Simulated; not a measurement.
# One crystal, many levels of theory: Sb2Se3 (quintuple layer)

Wanted: a ladder of band gaps for Sb2Se3 (quintuple layer), cheapest first.

Program: an electronic-structure code. Level of theory: density functionals, hybrids and G0W0, plane waves, PAW. Results are calculated unless marked as measured.

**1. Set-up**

The cell holds 5 atoms: 3 Se and 2 Sb. Cell: a = 4.063 Å, b = 4.063 Å, c = 37.000 Å, α = 90.0°, β = 90.0°, γ = 120.0°. Vacuum lies along c.

The structure was relaxed with PBE. The runs that relaxed it are not among those shown. Spin-orbit coupling is left out unless a step names it. The Coulomb interaction is cut off across the vacuum.

**2. PBE on the 6×6×1 mesh**

Levels along a band path, at the cheap level, show where the edges lie and whether the meshes to come will hold them.

This step: DFT, PBE, plane waves, PAW; PAW set soft_1.

input.yaml

```yaml
crystal:
  lattice:
    - [4.0634055082, 0.0, 0.0]
    - [-2.0317027541, 3.519012396, 0.0]
    - [0.0, 0.0, 37.0]
  atoms:
    - { symbol: Se, position: [0.0, 0.0, 0.5] }
    - { symbol: Sb, position: [0.3333333333, 0.6666666667, 0.5511895415] }
    - { symbol: Sb, position: [0.6666666667, 0.3333333333, 0.4488104585] }
    - { symbol: Se, position: [0.6666666667, 0.3333333333, 0.5932210228] }
    - { symbol: Se, position: [0.3333333333, 0.6666666667, 0.4067789772] }
  periodic: [true, true, false]
kpoints:
  mp_grid: { grid: [6, 6, 1] }
  band_path:
    path:
      - [0, 0, 0]
      - [0.5, 0, 0]
      - [0.3333333333333, 0.3333333333333, 0]
      - [0, 0, 0]
    npoints: 10
hamiltonian:
  xc: pbe
  pseudopotentials: { kind: paw, paw: { folder: soft_1 } }
scf:
  occupations: { method: fermi_dirac, width: 0.02 }
  n_extra_bands: 5
output:
  eigenvalues: true
  forces: true
  stress: true
  write_density: true
  write_potential: true
  elf: true
  volumetric_format: npy
```

Command:

```bash
$ dft run input.yaml --threads 4 --pin off --max-ram 17510MiB --backend cpu --events-out ev --progress --plain --runs-dir out
```

Numbers of over 12 decimals in the logs are rounded to 6 here.

What it wrote:

```text
scf.n_extra_bands = 5 over 39 filled bands (N_el = 78.0): the run solves 44 bands
Engine: dft, aarch64-unknown-linux-gnu
Pseudopotentials: kind: paw
Pseudopotential: Se, paw, valence charge 16, recommended cutoff 420 eV (normal), soft_1/Se.paw
Pseudopotential: Sb, paw, valence charge 15, recommended cutoff 420 eV (normal), soft_1/Sb.paw
Functional definition: PBE
  parameter kappa = 0.804
  parameter beta = 0.066725
  exchange = pbe_x(kappa = kappa, mu = beta*pi^2/3)
  correlation = pbe_c(beta = beta)
Crystal: 5 atoms, lattice volume = 529.069 Å³
Basis set: ecut = 420 eV, 10299 PW (Γ), exchange–correlation on 60×60×500 points (8 copies of the dense FFT grid, shifted against one another)
Bands: 44, of which v1, the nominal top of the filled ones, is band 39 counted from 1 (38 counted from 0)
Symmetry: 12 space group operations
Space group: P-3m1 (ITA 164), of the structure as read, at distance tolerance 8.1e-5 Å
k-points: 7 of 36
Non-local potential: Se, projectors of the file, l = 0: 2, l = 1: 2, l = 2: 3, l = 3: 1
Non-local potential: Sb, projectors of the file, l = 0: 2, l = 1: 2, l = 2: 2, l = 3: 1
PAW form: soft (Blöchl's): semilocal exchange-correlation on the pseudo side does not see the compensation charge
PAW one-centre angular grid: Se, 590 points (default); XC on 64 Gauss nodes
PAW one-centre angular grid: Sb, 590 points (default); XC on 64 Gauss nodes
Initial density: superposition of atomic densities (neutral atoms: chi_scale 0, normalization atom)
Initial wavefunctions: pseudopotential atomic-orbital guess
Functional: x = pbe(κ = 0.804, μ = 0.219515), c = pbe(β = 0.066725)
SCF iter   1: F=—  HF=-29378.300282 eV  |F-HF|=—  |Δ(HF+E_count)|=         —  Δρ=1.44e-2  dr2=2.54e0  ethr=3.10e-3  ⟨swp⟩=16.7  Hψ=1609  notcnv=0
preconditioner: auto → Resta (q_TF=auto, 1.983 Å⁻¹)  ε∞=2.1  [insulator: Δε(μ)=1.047 eV  Ē_g=8.279 eV  σ=0.020 eV  W_gap=1.00  n_scr=88 (ndim 8)  ℏωp=8.5 eV  f_vac=0.719  D(μ)=0.00/eV (n_scr^D=0)  ε∞_Penn≈2.1  vacuum switching on, ρ_ref=5.0e-3 e/Å³]
SCF iter   2: F=—  HF=-29377.838556 eV  |F-HF|=—  |Δ(HF+E_count)|=   4.62e-1  Δρ=6.70e-3  dr2=1.25e0  ethr=3.10e-3  ⟨swp⟩=4.1  Hψ=559  notcnv=0  defer=6
SCF iter   3: F=—  HF=-29377.784443 eV  |F-HF|=—  |Δ(HF+E_count)|=   5.41e-2  Δρ=5.19e-3  dr2=7.11e-1  ethr=1.60e-3  ⟨swp⟩=3.6  Hψ=476  notcnv=0  defer=6
SCF iter   4: F=—  HF=-29377.719650 eV  |F-HF|=—  |Δ(HF+E_count)|=   6.48e-2  Δρ=2.64e-3  dr2=9.10e-2  ethr=9.12e-4  ⟨swp⟩=2.7  Hψ=457  notcnv=0  defer=6
SCF iter   5: F=—  HF=-29377.711819 eV  |F-HF|=—  |Δ(HF+E_count)|=   7.83e-3  Δρ=8.13e-4  dr2=8.77e-3  ethr=1.17e-4  ⟨swp⟩=3.0  Hψ=442  notcnv=0  defer=6
SCF iter   6: F=—  HF=-29377.711286 eV  |F-HF|=—  |Δ(HF+E_count)|=   5.33e-4  Δρ=1.58e-4  dr2=2.83e-4  ethr=1.12e-5  ⟨swp⟩=2.1  Hψ=398  notcnv=0  defer=6
SCF iter   7: F=—  HF=-29377.711305 eV  |F-HF|=—  |Δ(HF+E_count)|=   1.95e-5  Δρ=3.64e-5  dr2=7.86e-6  ethr=3.63e-7  ⟨swp⟩=3.1  Hψ=510  notcnv=0  defer=6
SCF iter   8: F=—  HF=-29377.711283 eV  |F-HF|=—  |Δ(HF+E_count)|=   2.20e-5  Δρ=6.31e-6  dr2=2.91e-7  ethr=1.01e-8  ⟨swp⟩=3.0  Hψ=597  notcnv=0  defer=6
SCF iter   9: F=-29377.711283 eV  HF=-29377.711283 eV  |F-HF|=6.44e-9  |Δ(HF+E_count)|=   2.32e-7  Δρ=2.14e-6  dr2=2.83e-8  ethr=1.28e-10  ⟨swp⟩=22.9  Hψ=3041  notcnv=0
SCF 1 converged in 9 iterations: F = -29377.711283 eV  dr2 = 2.83e-8
  Residual-converged pass: ⟨swp⟩=1.1  Hψ=337  notcnv=0  max |occ|·‖R‖ = 7.0e-9 eV (tolerance 1.0e-8 eV)  dr2=2.83e-8  dr2_onsite=9.84e-9  max |Δocc| = 1.7e-16
[...]
NSCF: frozen V_eff on 31 k-points
SCF converged after 9 iterations
Free energy (F): -29377.711283 eV
Harris-Foulkes:  -29377.711283 eV  (|F-HF|=6.44e-9)
Internal energy: -29377.711283 eV  (E = F + TS)
E sigma→0 (E₀):  -29377.711283 eV
Fermi energy:    -5.272034 eV
--- Per-component energies (eV) ---
  E_band       = -2581.709119
  E_kinetic    = 651.413207
  E_local      = -254509.798415  (includes V_loc(G=0)·N_el)
  E_nonlocal   = -286.961837
  E_hartree    = 126641.380135
  E_xc         = -453.381394
  E_vxc        = -452.501142  (∫ρ·V_xc dr)
  E_paw        = -15470.325697  (= ΣΔE_a)
  E_vpaw       = -1266.610317  (= ΣTr[D̂ρ^β])
  E_aug_tail   = -0.000847  (compensation charges beyond the density's cutoff)
  E_ewald      = 114049.963565
  E_smearing   = -0.000000  (= −TS)
  E_closure    = 0.000000  (closes the sum)
  Σ components = -29377.711283   (vs F -29377.711283, Δ=0.00e0)
--- Forces (eV/Å), atoms counted from 1 ---
  atom   1  Se     0.00000000     0.00000000     0.00000000
  atom   2  Sb     0.00000000    -0.00000000    -0.00029967
  atom   3  Sb     0.00000000     0.00000000     0.00029967
  atom   4  Se     0.00000000     0.00000000    -0.00019695
  atom   5  Se     0.00000000    -0.00000000     0.00019695
  max |Σ_I F_I| component: 2.31e-18 eV/Å
--- 2D stress c σ (N/m, compression-positive) ---
       -0.019737       0.000000       0.000000
       -0.000000      -0.019737      -0.000000
        0.000000       0.000000       0.000000
  P = ½ c Tr σ = -0.0197 N/m
--- Band table (eV; the first three rows and the last of 7) ---
  k-point 0: bands = [... 35 lower, -6.6108, -6.6108, -6.4926, -5.8558, -4.9514, -3.9276, -3.9276, -3.1053, ... 1 higher]
  k-point 1: bands = [... 35 lower, -7.2573, -6.5202, -5.9901, -5.6288, -4.2432, -3.5611, -3.4731, -3.0287, ... 1 higher]
  k-point 2: bands = [... 35 lower, -7.3268, -7.0566, -6.6704, -5.7282, -4.2235, -3.2468, -2.9513, -2.3664, ... 1 higher]
  k-point 6: bands = [... 35 lower, -8.2563, -7.3234, -6.0367, -6.0367, -3.6336, -2.7914, -2.7914, -1.5313, ... 1 higher]
```

Wall time 6 s (4 threads of Arm Neoverse V2, shared host); peak memory 1 GiB.

Numbers from this step:

```yaml
filled_bands: 39
gap: 0.5547 eV
valence_top_at: k = (0.250, 0.000, 0.000)
conduction_bottom_at: Γ
least_direct_gap: 0.9044 eV
cell_height: 37.00 Å
thickness_between_outer_atoms: 6.898 Å
ionisation_potential_top_face: 5.506 eV
electron_affinity_top_face: 4.951 eV
```

The gap is indirect, with the least direct gap 0.35 eV higher.

**3. PBE+SOC on the 6×6×1 mesh**

The many-body steps leave out spin-orbit coupling, so its effect is taken from a two-component run, with twice the bands.

This step: DFT, PBE with spin-orbit coupling, plane waves, PAW; PAW set soft_1.

Changes to input.yaml since step 2:

```diff
@@ -23,6 +23,9 @@
   xc: pbe
-  pseudopotentials: { kind: paw, paw: { folder: soft_1 } }
+  pseudopotentials: { kind: paw_fr, paw: { folder: soft_1 } }
 scf:
   occupations: { method: fermi_dirac, width: 0.02 }
-  n_extra_bands: 5
+  n_extra_bands: 10
+magnetization:
+  noncollinear: true
+  spin_orbit: true
 output:
@@ -31,5 +34 @@
   stress: true
-  write_density: true
-  write_potential: true
-  elf: true
-  volumetric_format: npy
```

What it wrote:

```text
[...]
non-collinear run that drives no moment, with spin-orbit: no starting moment large enough to seed its density (crystal.atoms[].spin), no starting occupations that ask for one, no magnetisation constraint and no magnetic field, so the semilocal B_xc is pinned to zero
Crystal: 5 atoms, lattice volume = 529.069 Å³
Basis set: ecut = 420 eV, 10299 PW (Γ), exchange–correlation on 60×60×500 points (8 copies of the dense FFT grid, shifted against one another)
Bands: 88, of which v1, the nominal top of the filled ones, is band 78 counted from 1 (77 counted from 0)
Symmetry: 12 space group operations + 12 with time reversal
[...]
k-points: 7 of 36
Projection manifold: j_resolved (fully-relativistic pseudo-atomic orbitals)
[...]
atom   1  Se     0.00000000     0.00000000     0.00000000
  atom   2  Sb    -0.00000000    -0.00000000    -0.00556309
  atom   3  Sb     0.00000000     0.00000000     0.00556309
  atom   4  Se     0.00000000     0.00000000     0.01170741
  atom   5  Se     0.00000000    -0.00000000    -0.01170741
  max |Σ_I F_I| component: 3.47e-18 eV/Å
--- 2D stress c σ (N/m, compression-positive) ---
        0.030377       0.000000       0.000000
        0.000000       0.030377       0.000000
        0.000000       0.000000       0.000000
  P = ½ c Tr σ = 0.0304 N/m
--- Band table (eV; the first three rows and the last of 7) ---
  k-point 0: bands = [... 74 lower, -6.4332, -6.4332, -5.8282, -5.8282, -5.0258, -5.0258, -4.0763, -4.0763, ... 6 higher]
  k-point 1: bands = [... 74 lower, -5.9831, -5.9831, -5.6021, -5.6021, -4.3089, -4.3089, -3.5448, -3.5448, ... 6 higher]
  k-point 2: bands = [... 74 lower, -6.6429, -6.6429, -5.7060, -5.7060, -4.2543, -4.2543, -3.2487, -3.2487, ... 6 higher]
  k-point 6: bands = [... 74 lower, -6.0311, -6.0311, -6.0250, -6.0250, -3.6530, -3.6530, -2.9133, -2.9133, ... 6 higher]
[key lines of the parts left out:]
SCF converged after 9 iterations
Magnetization: |M| = 0.0000 μB,  M = (+0.0000, +0.0000, +0.0000) μB
Free energy (F): -29382.993174 eV
Fermi energy:    -5.295943 eV
```

It took 93 s on 4 threads; peak memory 3.1 GiB; 6.1 min of CPU time.

This step gave:

| Property | Result |
| --- | --- |
| filled bands | 78 |
| gap | 0.4611 eV |
| valence top at | k = (0.250, 0.000, 0.000) |
| conduction bottom at | Γ |
| least direct gap | 0.8024 eV |
| cell height | 37.00 Å |
| thickness between outer atoms | 6.898 Å |
| ionisation potential (top face) | 5.487 eV |
| electron affinity (top face) | 5.026 eV |

The gap stands −0.09 eV against PBE.

**4. r2SCAN on the 6×6×1 mesh**

r2SCAN sits between gradient functionals and hybrids in what it does to gaps, at little more than semilocal cost.

This step: DFT, r2SCAN, plane waves, PAW; PAW set soft_1.

input.yaml, the sections that differ from step 3:

```yaml
kpoints:
  mp_grid: { grid: [6, 6, 1] }
  band_path:
    path:
      - [0.0, 0.0, 0.0]
      - [0.5, 0.0, 0.0]
      - [0.3333333333, 0.3333333333, 0.0]
      - [0.25, 0.0, 0.0]
    npoints: 1
hamiltonian:
  xc: r2scan
  pseudopotentials: { kind: paw, paw: { folder: soft_1 } }
scf:
  occupations: { method: fixed }
  n_extra_bands: 5
# crystal, output: as in step 3
# magnetization: removed
```

What it wrote:

```text
[...]
Crystal: 5 atoms, lattice volume = 529.069 Å³
Basis set: ecut = 500 eV, 13521 PW (Γ), exchange–correlation on 120×120×1080 points (64 copies of the dense FFT grid, shifted against one another)
Bands: 44, of which v1, the nominal top of the filled ones, is band 39 counted from 1 (38 counted from 0)
Symmetry: 12 space group operations
[...]
k-points: 7 of 36
[...]
k-point 0: bands = [... 35 lower, -6.9579, -6.9579, -6.7139, -5.9485, -4.9031, -4.0394, -4.0394, -3.0781, ... 1 higher]
  k-point 1: bands = [... 35 lower, -7.6107, -6.8693, -6.1902, -5.8226, -4.2372, -3.6628, -3.4952, -2.9932, ... 1 higher]
  k-point 2: bands = [... 35 lower, -7.6059, -7.3985, -7.0197, -5.8834, -4.2163, -3.3295, -2.9563, -2.3136, ... 1 higher]
  k-point 6: bands = [... 35 lower, -8.6182, -7.6818, -6.2731, -6.2731, -3.6353, -2.7906, -2.7906, -1.4836, ... 1 higher]
[key lines of the parts left out:]
SCF converged after 9 iterations
Free energy (F): -29434.046351 eV
Fermi energy:    -5.822632 eV
P = ½ c Tr σ = -1.1852 N/m
```

Run time: 9.4 s. Hardware: 4 threads; peak memory 1.9 GiB.

This step gave:

```yaml
gap: 0.7771 eV
valence_top_at: k = (0.250, 0.000, 0.000)
conduction_bottom_at: Γ
least_direct_gap: 1.045 eV
ionisation_potential_top_face: 5.680 eV
electron_affinity_top_face: 4.903 eV
```

The gap stands +0.22 eV against PBE.

**5. HSE06 on the 3×3×1 mesh**

HSE06 mixes in a quarter of exact exchange at short range. Exchange couples all pairs of k points, which makes a full band path dear, so levels are read on the mesh and at chosen points.

This step: DFT, HSE06, plane waves, PAW; PAW set soft_1.

Changes to input.yaml since step 4:

```diff
@@ -13,3 +13,3 @@
 kpoints:
-  mp_grid: { grid: [6, 6, 1] }
+  mp_grid: { grid: [3, 3, 1] }
   band_path:
@@ -22,3 +22,3 @@
 hamiltonian:
-  xc: r2scan
+  xc: hse06
   pseudopotentials: { kind: paw, paw: { folder: soft_1 } }
@@ -27,5 +27,8 @@
   n_extra_bands: 5
+  convergence: { dr2_threshold: 1.0e-10 }
 output:
   eigenvalues: true
-  forces: true
-  stress: true
+  write_density: true
+  write_potential: true
+  elf: true
+  volumetric_format: npy
```

What it wrote:

```text
[...]
davidson cushion auto → on  (no smearing: the cushion is to keep the highest requested band from converging to the state above it; pin scf.eigensolver.cushion to override)
Crystal: 5 atoms, lattice volume = 529.069 Å³
Basis set: ecut = 420 eV, 10299 PW (Γ)
Bands: 44, of which v1, the nominal top of the filled ones, is band 39 counted from 1 (38 counted from 0)
Symmetry: 12 space group operations
[...]
k-points: 3 of 9
[...]
Internal energy: -29390.257717 eV  (E = F + TS)
E sigma→0 (E₀):  -29390.257717 eV
Fermi energy:    -6.113082 eV
[...]
--- Band table (eV) ---
  k-point 0: bands = [... 35 lower, -7.2697, -7.2697, -6.9772, -6.1304, -4.8829, -3.8866, -3.8866, -2.9863, ... 1 higher]
  k-point 1: bands = [... 35 lower, -7.9286, -7.7112, -7.3276, -6.1131, -4.1400, -3.1498, -2.7936, -2.1504, ... 1 higher]
  k-point 2: bands = [... 35 lower, -9.0104, -7.9951, -6.5268, -6.5268, -3.5204, -2.6100, -2.6100, -1.2455, ... 1 higher]
  the weakly bound empty levels are not read free of the cell's end (exact_exchange)
[key lines of the parts left out:]
Free energy (F): -29390.257717 eV
```

The job ended after 70 s (4 threads; peak memory 3.9 GiB; 4.3 min of CPU time).

Numbers from this step:

```
gap                             : 1.003 eV
valence top at                  : k = (0.250, 0.000, 0.000)
conduction bottom at            : Γ
least direct gap                : 1.248 eV
ionisation potential (top face) : 5.885 eV
electron affinity (top face)    : 4.883 eV
```

The gap stands +0.45 eV against PBE.

**6. PBE0 on the 3×3×1 mesh**

PBE0 keeps its quarter of exact exchange at all distances, which suits crystals with ε∞ near 4 best.

This step: DFT, PBE0, plane waves, PAW; PAW set soft_1.

Changes to input.yaml since step 5:

```diff
@@ -22,3 +22,3 @@
 hamiltonian:
-  xc: hse06
+  xc: pbe0
   pseudopotentials: { kind: paw, paw: { folder: soft_1 } }
@@ -27,8 +27,3 @@
   n_extra_bands: 5
-  convergence: { dr2_threshold: 1.0e-10 }
 output:
   eigenvalues: true
-  write_density: true
-  write_potential: true
-  elf: true
-  volumetric_format: npy
```

What it wrote:

```text
[...]
Crystal: 5 atoms, lattice volume = 529.069 Å³
Basis set: ecut = 420 eV, 10299 PW (Γ)
Bands: 44, of which v1, the nominal top of the filled ones, is band 39 counted from 1 (38 counted from 0)
Symmetry: 12 space group operations
[...]
k-points: 3 of 9
[...]
SCF iter   8: F=-29377.702854 eV  HF=-29377.702881 eV  |F-HF|=2.61e-5  |Δ(HF+E_count)|=   4.33e-7  Δρ=3.63e-5  dr2=1.57e-5  ethr=1.10e-7  ⟨swp⟩=3.3  Hψ=394  notcnv=0
[...]
Internal energy: -29388.415198 eV  (E = F + TS)
E sigma→0 (E₀):  -29388.415198 eV
Fermi energy:    -6.436232 eV
[...]
--- Band table (eV) ---
  k-point 0: bands = [... 35 lower, -7.6190, -7.6190, -7.3282, -6.4372, -4.5843, -3.5655, -3.5655, -2.6466, ... 1 higher]
  k-point 1: bands = [... 35 lower, -8.2993, -8.0594, -7.6757, -6.4362, -3.8274, -2.8212, -2.4660, -1.7969, ... 1 higher]
  k-point 2: bands = [... 35 lower, -9.3986, -8.3391, -6.8550, -6.8550, -3.1932, -2.2832, -2.2832, -0.8763, ... 1 higher]
  the weakly bound empty levels are not read free of the cell's end (exact_exchange)
[key lines of the parts left out:]
Free energy (F): -29388.415198 eV
```

Elapsed: 65 s, on 4 threads; peak memory 4 GiB.

Numbers from this step:

```yaml
gap: 1.565 eV
valence_top_at: k = (0.250, 0.000, 0.000)
conduction_bottom_at: Γ
least_direct_gap: 1.853 eV
ionisation_potential_top_face: 6.149 eV
electron_affinity_top_face: 4.584 eV
```

The gap stands +1.01 eV against PBE.

(Part 1 of 2 ends here.)

[Paths, hosts, dates, memory and timing lines, banners, echoed tables and standing remarks are left out of the program output.]

[Logs are printed without paths, hosts, clocks, repeated set-up lines and the standing remarks that a program may print on its own settings, such as how far it seeks lower states.]

[Runs of the session that timed out or met a known fault of the program may be left out.]

[Cells called generated may have been cut or substituted from an entry of the Crystallography Open Database or the Materials Project.]

[Hosts, paths, dates, database ids (printed as entryN), source tags and the programs' standing remarks are cut or masked in the printed files.]
